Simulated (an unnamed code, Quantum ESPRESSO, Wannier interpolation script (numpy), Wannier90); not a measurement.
# 2H PtSe2 monolayer: Hall conductivities by two programs, part 2 of 3

The same cell of 2H PtSe2 monolayer goes through two programs. Which numbers are robust?

unnamed code, and Quantum ESPRESSO with Wannier90; PBE, plane waves, spinors with spin–orbit coupling; Wannier interpolation.

So far. Step 5 (Topological invariants): The lowest 50 bands and the next ones touch, or come too close for this mesh to tell, so no index of the whole zone is read. Step 6 (Wannier functions): The run wrote the overlaps, projections and energies for the next step.

## Step 7: Berry-phase sums

Level of this step: Wannier interpolation of PBE plane-wave DFT on spinors with spin-orbit coupling, PAW potentials; rigid bands, intrinsic parts (Wannier interpolation script (numpy)).

The spin Berry curvature peaks sharply where spin–orbit coupling splits states near the Fermi energy, so the sum is repeated on finer meshes, and a temperature smooths the occupation step.

A script picks the subspace from the projections, lowers the spread by a short descent, and takes spin and orbital operators from the orthonormalised projections. Pairs of states closer than 0.02 eV are damped in the spin and orbital sums (the key broadening serves the optics alone). Meshes are rounded to multiples of the Wannier mesh, and the results are averaged over the point group, which imposes its zeros and equalities. The tops of the windows are set anew from the energies on the Wannier mesh. The cell holds 16.3 Å along the normal, vacuum included. Logs give S/cm of that cell; tables and results give the sheet's conductance, and components with a current or field along the normal have no meaning.

File berry.in:

```
seed = w
model = projections
fermi_energy = 1.13137
temperature = 100
threads = 4
electrons = 22
meshes = 52 52 1  112 112 1  164 164 1
reduce_mesh = true
outer_window = -14.1 10.71
frozen_window = -14.1 3.52
subspace_iterations = 15
spread_steps = 150
start = atomic
broadening = 0.1
plane = -0.5 -0.5 -0.0  1 0 0  0 1 0
plane_points = 61
node_window = 0.2
node_mesh = 14
bands_file = bands.tsv
path = 0 0 0  0.5 -0 -0  0.33333333 0.33333333 -0  0 0 0
check_window = 1.5
```

Started as:

```console
> python berry.py berry.in
```

What it wrote:

```text
Wannier interpolation of Berry-phase quantities

 bands 76, functions 28, k-points 16 (4 4 1), neighbours 8
 states in the outer window: 44 to 46; frozen: 26 to 26
 subspace: Omega_I = 32.5643 A^2 after 15 iterations; least singular value of the projections 4.62e-01; spread descent 150 steps; share on the trial orbitals 0.9919
 total spread 38.4612 A^2
   n      centre (A)                     spread (A^2)
   1    0.0000    0.0273    8.1600     2.7903
   2    0.0009    0.0272    8.1600     2.7935
   3    0.0000   -0.0004    8.1600     1.0476
   4    0.0011   -0.0004    8.1600     1.0468
   5    0.0000   -0.0035    8.1600     1.0347
   6   -0.0006   -0.0035    8.1600     1.0349
[...]
sums are averaged over 24 operations of the point group (12 with time reversal)
 Fermi level of the model for 22 electrons at 100 K: 1.1552 eV (+24 meV from the typed one)

 bands on the path within 1.5 eV of the Fermi level: miss against the run's own, r.m.s. 30.4 meV, largest 104 meV (644 levels)
 model ready after 2 s

 anomalous Hall conductivity at the Fermi level (S/cm)
   mesh            T = 0: yz          zx          xy    |  T: yz          zx          xy       seconds   points summed
   52   52    1          0.0         0.0         0.0  |         0.0         0.0         0.0       1.0      2704
  112  112    1          0.0         0.0         0.0  |         0.0         0.0         0.0       0.5      1280
  164  164    1          0.0         0.0         0.0  |         0.0         0.0         0.0       0.9      2576
 mesh 52 52 1: spin Hall z:xy x:yz y:zx      79.9     -15.6      43.6; orbital     814.7    -240.5     145.4; Nernst   0.000   0.000   0.000
 mesh 112 112 1: spin Hall z:xy x:yz y:zx      62.6     -17.0      44.8; orbital     824.9    -240.4     135.8; Nernst   0.000   0.000   0.000
 mesh 164 164 1: spin Hall z:xy x:yz y:zx      63.3     -17.2      44.9; orbital     824.6    -240.9     134.6; Nernst   0.000   0.000   0.000
 largest part removed by the averaging on the shifted mesh 52 52 1 (noise of model and mesh): ahc 9, shc 88, ohc 35

 at the Fermi level, T = 100 K: states below 22.000, density of states 3.220 /eV a cell
[...]
plasma energies xx yy zz (eV):    2.473    2.473    0.000
[...]
spin Hall conductivity ((hbar/e) S/cm); rows current, columns field
   x         0.0        0.0        0.0
             0.0        0.0      -17.2
             0.0      -44.9        0.0
   y         0.0        0.0       17.2
             0.0        0.0        0.0
            44.9        0.0        0.0
   z         0.0       63.3        0.0
           -63.3        0.0        0.0
             0.0        0.0        0.0
 orbital (atom-centred) Hall conductivity ((hbar/e) S/cm); rows current, columns field
   x         0.0        0.0        0.0
             0.0        0.0     -240.9
             0.0     -134.6        0.0
   y         0.0        0.0      240.9
             0.0        0.0        0.0
           134.6        0.0        0.0
   z         0.0      824.6        0.0
          -824.6        0.0        0.0
             0.0        0.0        0.0
[...]
curvature map on 61 x 61 points: largest |Omega| x y z (A^2)        8.5        9.1      126.3

 touching points of neighbouring bands within 0.2 eV: 3 found (0 s; the search isn't exhaustive)
    k (fractional)              lower band  E-EF (eV)  Chern number
  -0.2500   0.0000   0.0000       23       0.000 line or unresolved
   0.2500  -0.2500   0.0000       23       0.000 line or unresolved
  -0.2500   0.2500   0.0000       23       0.000 line or unresolved

 done after 6 s
```

Run time: 6.6 s. Hardware: 4 threads of Intel Xeon Platinum 8488C (Sapphire Rapids), shared host; peak memory 0.14 GiB; 14 s of CPU time.

Counting electrons on the dense mesh moves the Fermi energy by +24 meV from the typed one; the mesh and smearing of the self-consistent run and the miss of the model all enter. All sums of the script use the moved value.

The model follows the run's bands within 1.5 eV of the Fermi energy to 30 meV r.m.s. and 104 meV at worst, inside the 50 and 400 meV that were set as limits.

On the meshes from coarse to fine the spin Hall component z:xy at 100 K reads 0.337, 0.264 and 0.267 (hbar/e) e²/h. The last step changes it by about 1 %.

T = 100 K, mesh [164, 164, 1]. Spin Hall conductivity, z:xy against shift of the Fermi energy, zero at the neutral filling:

```
shift of the Fermi energy (eV)  spin Hall conductivity, z:xy ((hbar/e) e²/h)
                         -1.50                                         0.616
                         -1.40                                         0.479
                         -1.35                                         0.401
                         -1.25                                         0.343
                         -1.20                                         0.315
                         -1.10                                         0.278
                         -1.00                                         0.257
                         -0.95                                         0.253
                         -0.85                                         0.256
                         -0.75                                         0.268
                         -0.70                                          0.28
                         -0.60                                         0.342
                         -0.55                                         0.352
                         -0.45                                         0.231
                         -0.35                                         0.265
                         -0.30                                         0.591
                         -0.20                                         0.637
                         -0.10                                         0.142
                         -0.05                                         0.113
                          0.00                                         0.267
                          0.05                                         0.407
                          0.10                                          0.49
                          0.20                                         0.678
                          0.30                                         0.856
                          0.35                                         0.877
                          0.45                                         0.935
                          0.55                                         0.952
                          0.60                                          1.10
                          0.70                                          1.48
                          0.75                                          1.42
                          0.85                                          1.39
                          0.95                                          1.56
                          1.00                                          1.68
                          1.10                                             1
                          1.20                                         0.423
                          1.25                                         0.161
                          1.35                                        -0.037
                          1.40                                        -0.037
                          1.50                                        -0.037
```

## Step 8: The state with spin–orbit coupling, Quantum ESPRESSO

The second program starts from the same cell.

File scf.in:

```
&control
  calculation = 'scf', prefix = 'w', outdir = './tmp', pseudo_dir = './pseudo'
/
&system
  ibrav = 0, nat = 3, ntyp = 2
  ecutwfc = 73
  occupations = 'smearing', smearing = 'mp', degauss = 0.009996
  nbnd = 59
  noncolin = .true., lspinorb = .true.
/
&electrons
  conv_thr = 1e-09, mixing_beta = 0.4, mixing_mode = 'plain', electron_maxstep = 100
/
CELL_PARAMETERS angstrom
 3.65205992 0.00000000 -0.00000000
 -1.82602996 3.16277667 -0.00000000
 -0.00000000 -0.00000000 16.32000000
ATOMIC_SPECIES
 Pt 1.0 Pt.upf
 Se 1.0 Se.upf
ATOMIC_POSITIONS crystal
 Pt -0.00000000 -0.00000000 0.50000000
 Se 0.33333333 0.66666667 0.58952969
 Se 0.33333333 0.66666667 0.41047031
K_POINTS automatic
 5 5 1 0 0 0
```

Started as:

```console
> OMP_NUM_THREADS=1 mpirun -n 4 pw.x -nk 4 -in scf.in > scf.out
```

What it wrote:

```text
[excerpt: banner, timings and solver notes left out]
Program PWSCF v.7.5 starts
     bravais-lattice index     =            0
     lattice parameter (alat)  =       6.9014  a.u.
     unit-cell volume          =    1272.1056 (a.u.)^3
     number of atoms/cell      =            3
     number of atomic types    =            2
     number of electrons       =        50.00
     number of Kohn-Sham states=           59
[...]
Called by electrons:
     Called by c_bands:
     Called by *egterg:
     Called by h_psi:
     General routines
     Parallel routines
=------------------------------------------------------------------------------=
   JOB DONE.
=------------------------------------------------------------------------------=
=------------------------------------------------------------------------------=
   JOB DONE.
=------------------------------------------------------------------------------=
[key lines of the parts left out:]
!    total energy              =    -746.46578764 Ry
the Fermi energy is     1.2242 ev
convergence has been achieved in  11 iterations
```

Read from the output:

* Fermi energy: 1.224 eV

The run, held to time reversal, converged; its Fermi energy lies at 1.22 eV on this program's zero.

## Step 9: States on the Wannier mesh

This interface needs every point of a uniform mesh, without symmetry, and many empty states for the outer window.

File nscf.in:

```
&control
  calculation = 'nscf', prefix = 'w', outdir = './tmp', pseudo_dir = './pseudo', verbosity = 'low'
/
&system
  ibrav = 0, nat = 3, ntyp = 2
  ecutwfc = 73
  occupations = 'smearing', smearing = 'mp', degauss = 0.009996
  nbnd = 122
  noncolin = .true., lspinorb = .true.
  nosym = .true., noinv = .true.
/
&electrons
  conv_thr = 1e-09, mixing_beta = 0.4, mixing_mode = 'plain', electron_maxstep = 100, diago_full_acc = .true.
/
CELL_PARAMETERS angstrom
 3.65205992 0.00000000 -0.00000000
 -1.82602996 3.16277667 -0.00000000
 -0.00000000 -0.00000000 16.32000000
ATOMIC_SPECIES
 Pt 1.0 Pt.upf
 Se 1.0 Se.upf
ATOMIC_POSITIONS crystal
 Pt -0.00000000 -0.00000000 0.50000000
 Se 0.33333333 0.66666667 0.58952969
 Se 0.33333333 0.66666667 0.41047031
K_POINTS crystal
16
 0.0000000000 0.0000000000 0.0000000000 0.06250000
 0.0000000000 0.2500000000 0.0000000000 0.06250000
 0.0000000000 0.5000000000 0.0000000000 0.06250000
 ... (the rest of the uniform mesh)
```

Started as:

```console
> OMP_NUM_THREADS=1 mpirun -n 4 pw.x -nk 4 -in nscf.in > nscf.out
```

What it wrote:

```text
[excerpt: banner, timings and solver notes left out]
[banner, memory and clock lines left out]
     bravais-lattice index     =            0
     lattice parameter (alat)  =       6.9014  a.u.
     unit-cell volume          =    1272.1056 (a.u.)^3
     number of atoms/cell      =            3
     number of atomic types    =            2
     number of electrons       =        50.00
     number of Kohn-Sham states=          122
     kinetic-energy cutoff     =      73.0000  Ry
     charge density cutoff     =     292.0000  Ry
[...]
13.8612  13.8743  13.9797  13.9807  14.9206  15.1036  15.4616  15.4628
    16.2920  16.4762  16.8113  16.8887  16.9709  16.9939  17.2789  17.3545
    17.5435  17.5460  18.1502  18.2581  18.2689  18.2897  18.6321  18.6336
    19.2065  19.2308  19.6970  19.7399  20.4790  20.4947  20.6069  20.6202
    20.9350  20.9458
     the Fermi energy is     1.2535 ev
     (compare with:     1.2242 eV, computed in scf)
     XML data file, pseudopotentials, collected wavefunctions
```

## Step 10: The interface to Wannier90

Overlaps between neighbouring points give spreads and the position operator; the spin matrices serve the spin current.

File pw2wan.in:

```
&inputpp
  outdir = './tmp', prefix = 'w', seedname = 'w'
  write_mmn = .true., write_amn = .true., write_spn = .true., spn_formatted = .true.
/
```

Started as:

```console
> OMP_NUM_THREADS=1 mpirun -n 4 pw2wannier90.x -in pw2wan.in > pw2wannier90.out
```

What it wrote:

```text
[excerpt: banner, timings and solver notes left out]
[banner, memory and clock lines left out]
     Reading nscf_save data
     ./tmp/w.save/
     IMPORTANT: XC functional enforced from input :
     Exchange-correlation= PBE
                           (   1   4   3   4   0   0   0)
     Any further DFT definition will be discarded
     Please, verify this is what you really want
     Reading collected, re-writing distributed wavefunctions
      Spin CASE ( non-collinear )
  Wannier mode is: standalone
  -----------------
  *** Reading nnkp
  -----------------
[...]
0.000000   -0.000000    2.234355  2  1  1    1.000000
[... cut ...]
  *** Compute  A projections
  Number of local k points =       16
  AMN calculated
  ---------------
  *** Compute  M
  ---------------
  Number of local k points =       16
  MMN calculated
  ------------------
  *** Compute  Spin
  ------------------
  Number of local k points =       16
  SPIN calculated
  *** Orbital terms are not computed
  *** SHC terms are not computed
  ----------------
  *** Write bands
  ----------------
  *** Plot info is not printed
  *** Parity info is not printed
  ------------
  *** Stop pp
  ------------
     Internal routines:
     Internal routines:
```

## Step 11: Wannier90

The subspace is chosen for smoothness across the zone with the frozen states kept; with no localisation steps the functions are the projections of the trial orbitals on that subspace.

File w.win:

```
num_wann = 28
num_bands = 94
exclude_bands = 1-28
dis_win_max = 20.22
dis_froz_max = 3.64
dis_num_iter = 100
dis_conv_tol = 1e-7
dis_mix_ratio = 0.8
num_iter = 0
conv_tol = 1e-6
conv_window = 4
num_print_cycles = 50
guiding_centres = true
spinors = true
spn_formatted = true
write_u_matrices = true
begin projections
f=-0.000000,-0.000000,0.500000:s;d
f=0.333333,0.666667,0.589530:s;p
f=0.333333,0.666667,0.410470:s;p
end projections
begin unit_cell_cart
ang
 3.65205992 0.00000000 -0.00000000
 -1.82602996 3.16277667 -0.00000000
 -0.00000000 -0.00000000 16.32000000
end unit_cell_cart
begin atoms_frac
Pt -0.00000000 -0.00000000 0.50000000
Se 0.33333333 0.66666667 0.58952969
Se 0.33333333 0.66666667 0.41047031
end atoms_frac
mp_grid = 4 4 1
begin kpoints
 0.0000000000 0.0000000000 0.0000000000
 0.0000000000 0.2500000000 0.0000000000
 0.0000000000 0.5000000000 0.0000000000
 ... (the rest of the uniform mesh)
end kpoints
```

Started as:

```console
> OMP_NUM_THREADS=1 mpirun -n 4 wannier90.x w > wannier90.out
```

What it wrote:

```text
[excerpt: banners, tables of k-points and intermediate centres left out]
                                    SYSTEM
                                    ------
                              Lattice Vectors (Ang)
                    a_1     3.652060   0.000000  -0.000000
                    a_2    -1.826030   3.162777  -0.000000
                    a_3    -0.000000  -0.000000  16.320000
                   Unit Cell Volume:     188.50661  (Ang^3)
                        Reciprocal-Space Vectors (Ang^-1)
                    b_1     1.720450   0.993302   0.000000
[...]
 All done: wannier90 exiting
```

This step gave:

```yaml
gauge_invariant_spread: 30.49 Å²
diagonal_spread: 0.02445 Å²
off_diagonal_spread: 10.08 Å²
total_spread: 40.59 Å²
```

Interpolated by postw90 (geninterp) along a path through the zone, the model misses the run's bands near the Fermi energy by 20 meV r.m.s. (81 meV at most).

(Part 2 of 3 ends here.)

[Logs and program files are shortened in this print: banners, set-up blocks, solver, clock and traceback lines can be left out without a mark of their own.]

[Logs are printed without paths, hosts, clocks, repeated set-up lines and the standing remarks that a program may print on its own settings, such as how far it seeks lower states.]

[Hosts, paths, dates, database ids (printed as entryN), source tags and the programs' standing remarks are cut or masked in the printed files.]

[Where a cell is said to come from a database of computed structures, the database is the Materials Project.]

[Lattice constants of own cells that a recipe calls measured were typed without a cited source.]
